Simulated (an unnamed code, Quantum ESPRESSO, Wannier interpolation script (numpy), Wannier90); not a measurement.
# free-standing triangular Re monolayer, spacing 2.74 A: anisotropy of the anomalous Hall effect, part 2 of 2

Aim: see how the Hall vector of free-standing triangular Re monolayer, spacing 2.74 A follows the direction of the moments.

unnamed code; PBE, plane waves, spinors with spin–orbit coupling; Wannier interpolation.

So far. Step 4 (Interpolation on dense meshes): On the meshes from coarse to fine the spin Hall component z:xy at 200 K reads 0.741, 0.730 and 0.731 (hbar/e) e²/h. The last step changes it by under 1 %, so at the Fermi energy the sum has settled for this model. Step 5 (Self-consistent run, the unnamed code): The run ends ferromagnetic, in the typed pattern.

## Step 6: The Wannier set

Level of this step: PBE plane-wave DFT on spinors with spin-orbit coupling, norm-conserving fully relativistic potentials; Wannier functions (unnamed code).

The Wannier step is made anew for this run.

Trial orbitals: Re 6s, Re 6p and Re 5d (18 spinor functions). The windows are counted from the Fermi energy of the run before: outer to 38.0 eV above it, frozen to 3.0 eV.

Input file input.yaml:

```yaml
crystal:
  lattice:
    - [2.74, 0.0, 0.0]
    - [-1.37, 2.37291, 0.0]
    - [0.0, 0.0, 14.0]
  atoms:
    - { symbol: Re, position: [0.0, 0.0, 0.5], spin: 1.0, spin_axis: [1.0, 0.0, 0.0] }
kpoints:
  mp_grid: { grid: [9, 9, 1] }
scf:
  occupations: { method: fermi_dirac, width: 0.05 }
  n_extra_bands: 13
  max_iter: 120
hamiltonian:
  xc: pbe
  pseudopotentials: { kind: nc_fr }
magnetization:
  noncollinear: true
  spin_orbit: true
basis:
  ecutwfc: 780.0
checkpoint:
  read: ck
  post_process_only: true
output:
  wannier:
    kmesh: [6, 6, 1]
    projections:
      - { species: Re, l: s, shell: 6 }
      - { species: Re, l: p, shell: 6 }
      - { species: Re, l: d, shell: 5 }
    seedname: w
    disentanglement:
      window: [-7.69, 37.26]
      frozen_window: [-7.69, 2.26]
      conv_tol: 1.0e-07
      mix: 1.0
    minimise: true
    conv_tol: 1.0e-05
    max_iter: 1500
    write_tb: true
    ahc: { kmesh: [18, 18, 1], sigma_tolerance_s_per_cm: 50.0 }
```

Run with:

```
> dft run input.yaml --threads 2 --pin off --max-ram 6144MiB --backend cpu --events-out ev --progress --plain --runs-dir out
```

Numbers of over 12 decimals in the logs are rounded to 6 here.

Log:

```text
[...]
Re: the file doesn't list 6p, so it is added from the neutral free atom
[...]
Crystal: 1 atoms, lattice volume = 91.025 Å³
Basis set: ecut = 780 eV, 4503 PW (Γ)
Bands: 28, of which v1, the nominal top of the filled ones, is band 15 counted from 1 (14 counted from 0)
Symmetry: 4 space group operations + 4 with time reversal
[...]
k-points: 25 of 81
[...]
k-point 0: bands = [... 11 lower, -2.2037, -1.9005, -1.9002, -1.0957, -1.0933, -0.0369, 0.2154, 1.4125, ... 9 higher]
  k-point 1: bands = [... 11 lower, -2.0801, -2.0464, -1.9558, -0.9355, -0.8619, -0.7415, -0.5425, 1.4240, ... 9 higher]
  k-point 2: bands = [... 11 lower, -2.3865, -2.1830, -1.8859, -1.7098, -1.2626, 0.2048, 0.3320, 1.1637, ... 9 higher]
  k-point 24: bands = [... 11 lower, -2.9361, -2.7743, -2.7062, -0.9847, -0.4988, -0.1917, 0.0976, 4.0794, ... 9 higher]
[...]
[key lines of the parts left out:]
Magnetization: |M| = 0.4246 μB,  M = (+0.4246, -0.0000, +0.0000) μB
Free energy (F): -2363.437459 eV
Fermi energy:    -0.744347 eV
```

Run time: 2.3 min. Hardware: 2 threads of Arm Neoverse V2, shared host; peak memory 0.97 GiB; 4.6 min of CPU time.

Numbers from this step:

| Quantity | Value |
| --- | --- |
| gauge-invariant spread | 17.26 Å² |
| total spread | 21.49 Å² |
| line searches of the spread | 84 |
| subspace iterations | 229 |
| mean miss of frozen states between mesh points | 0.01124 eV |

The run warns that some states missed the solver's threshold; the test on the path below shows whether that reached the model.

## Step 7: Berry-phase sums

The script again builds its own model from the overlaps and sums it.

Input file berry.in:

```
seed = w
model = projections
fermi_energy = -0.74435
temperature = 200
threads = 2
electrons = 7
moments = 0.250 -0.000 -0.000
meshes = 66 66 1  150 150 1  222 222 1
reduce_mesh = true
outer_window = -7.69 37.01
frozen_window = -7.69 2.26
subspace_iterations = 15
spread_steps = 150
start = atomic
l_leaves_out = 2  # p shells of the metals
broadening = 0.1
plane = -0.5 -0.5 -0.0  1 0 0  0 1 0
plane_points = 61
node_window = 0.2
node_mesh = 14
tight_binding_limit = true
bands_file = bands.tsv
path = 0 0 0  0.49999997 4.15e-08 0  0.33333331 0.3333334 0  0 0 0
check_window = 1.5
```

Run with:

```
> python berry.py berry.in
```

Log:

```text
Wannier interpolation of Berry-phase quantities

 bands 120, functions 18, k-points 36 (6 6 1), neighbours 8
 states in the outer window: 92 to 110; frozen: 10 to 14
 subspace: Omega_I = 17.3194 A^2 after 15 iterations; least singular value of the projections 5.62e-02; spread descent 150 steps; share on the trial orbitals 0.9380
 total spread 21.8475 A^2
   n      centre (A)                     spread (A^2)
   1   -0.3571    0.3258    6.3050     1.2433
   2   -0.2797   -0.4010    7.6895     1.2459
   3   -0.3847    0.3946    7.6069     1.2952
   4   -0.3705   -0.4101    6.3992     1.2949
   5    0.3409    0.3661    6.7128     1.2863
   6    0.2653   -0.3073    7.1459     1.2265
[...]
sums are averaged over 8 operations of the point group (4 with time reversal)
 Fermi level of the model for 7 electrons at 200 K: -0.6834 eV (+61 meV from the typed one)

 bands on the path within 1.5 eV of the Fermi level: miss against the run's own, r.m.s. 16.3 meV, largest 87 meV (484 levels)
 model ready after 5 s

 anomalous Hall conductivity at the Fermi level (S/cm)
   mesh            T = 0: yz          zx          xy    |  T: yz          zx          xy       seconds   points summed
   66   66    1        -10.5         0.0         0.0  |       -10.0         0.0         0.0       1.1      4356
  150  150    1         -9.8         0.0         0.0  |        -9.9         0.0         0.0       1.5      6084
  222  222    1        -10.3         0.0         0.0  |       -10.0         0.0         0.0       3.0     12996
 mesh 66 66 1: spin Hall z:xy x:yz y:zx     616.9       8.7      59.5; orbital    1221.7    -306.6     376.3; Nernst   0.006   0.000   0.000
 mesh 150 150 1: spin Hall z:xy x:yz y:zx     702.9       8.6      57.3; orbital    1210.3    -306.8     388.9; Nernst   0.005   0.000   0.000
 mesh 222 222 1: spin Hall z:xy x:yz y:zx     709.0       8.6      57.3; orbital    1208.9    -306.7     386.5; Nernst   0.005   0.000   0.000
 without the off-diagonal position elements, mesh 150 150 1, at T:         0.2         0.0         0.0
 largest part removed by the averaging on the shifted mesh 66 66 1 (noise of model and mesh): ahc 85, shc 116, ohc 69

 at the Fermi level, T = 200 K: states below 7.000, density of states 2.437 /eV a cell
 anomalous Nernst conductivity yz zx xy (A/(m K)):     0.005     0.000     0.000
 plasma energies xx yy zz (eV):    4.932    4.916    0.000
 spin moment of the model (muB):    0.431    0.000    0.000
 orbital moment about the atoms (muB):  -0.0962   0.0000   0.0000
 spin Hall conductivity ((hbar/e) S/cm); rows current, columns field
   x         0.0        0.0        0.0
             0.0        0.0        8.6
             0.0      -49.6        0.0
   y         0.0        0.0      -13.2
             0.0        0.0        0.0
            57.3        0.0        0.0
   z         0.0      709.0        0.0
          -733.2        0.0        0.0
             0.0        0.0        0.0
 orbital (atom-centred) Hall conductivity ((hbar/e) S/cm); rows current, columns field
   x         0.0        0.0        0.0
             0.0        0.0     -306.7
             0.0     -432.6        0.0
   y         0.0        0.0      312.5
             0.0        0.0        0.0
           386.5        0.0        0.0
   z         0.0     1208.9        0.0
         -1256.6        0.0        0.0
             0.0        0.0        0.0
[...]
curvature map on 61 x 61 points: largest |Omega| x y z (A^2)        2.3        1.8       45.2

 touching points of neighbouring bands within 0.2 eV: 0 found (0 s; the search isn't exhaustive)
    k (fractional)              lower band  E-EF (eV)  Chern number

 done after 12 s
```

The job ended after 13 s (2 threads; peak memory 0.35 GiB).

Counting electrons on the dense mesh moves the Fermi energy by +61 meV from the typed one; the mesh and smearing of the self-consistent run and the miss of the model all enter. All sums of the script use the moved value.

The model follows the run's bands within 1.5 eV of the Fermi energy to 16 meV r.m.s. and 87 meV at worst, inside the 50 and 400 meV that were set as limits.

The magnetic point group allows no Hall current in the plane, so the Hall and Nernst sums vanish at every filling.

## Step 8: Trends

| run | Hall conductance, xy (e²/h) | Nernst conductance, xy (nA/K) | miss along the path near the Fermi energy, r.m.s. (eV) | core-minutes |
| --- | --- | --- | --- | --- |
| spin along (0.00, 0.00, 1.00) | -0.366 | -4.25 | 0.0157 | 4.5 |
| spin along (1.00, 0.00, 0.00) | 0 | 0 | 0.0163 | 6.4 |

## Step 9: Summary of results

| Item | Value |
| --- | --- |
| Hall conductance, xy, spin along (0.00, 0.00, 1.00) | -0.366 e²/h |
| Hall conductance, xy, spin along (1.00, 0.00, 0.00) | 0 e²/h |

What this shows: The sheet's Hall conductance is -0.366 e²/h with the spin along the normal and 0 e²/h with it in the plane, where the symmetry of this direction forbids it at every filling. The free energy is lowest for spin along (1.00, 0.00, 0.00), by 0.46 meV a cell; on these meshes that difference is a rough guide at best. Only the intrinsic part is computed; wherever there are carriers, scattering adds side-jump and skew parts of either sign. The moments ended far under the typed ones, so the state and its Hall response may hang strongly on the settings. The atoms were not relaxed.

[Logs and program files are shortened in this print: banners, set-up blocks, solver, clock and traceback lines can be left out without a mark of their own.]

[Logs are printed without paths, hosts, clocks, repeated set-up lines and the standing remarks that a program may print on its own settings, such as how far it seeks lower states.]

[Hosts, paths, dates, database ids (printed as entryN), source tags and the programs' standing remarks are cut or masked in the printed files.]

[Where a cell is said to come from a database of computed structures, the database is the Materials Project.]

[Lattice constants of own cells that a recipe calls measured were typed without a cited source.]

[This study's Quantum ESPRESSO runs used version 7.5.]
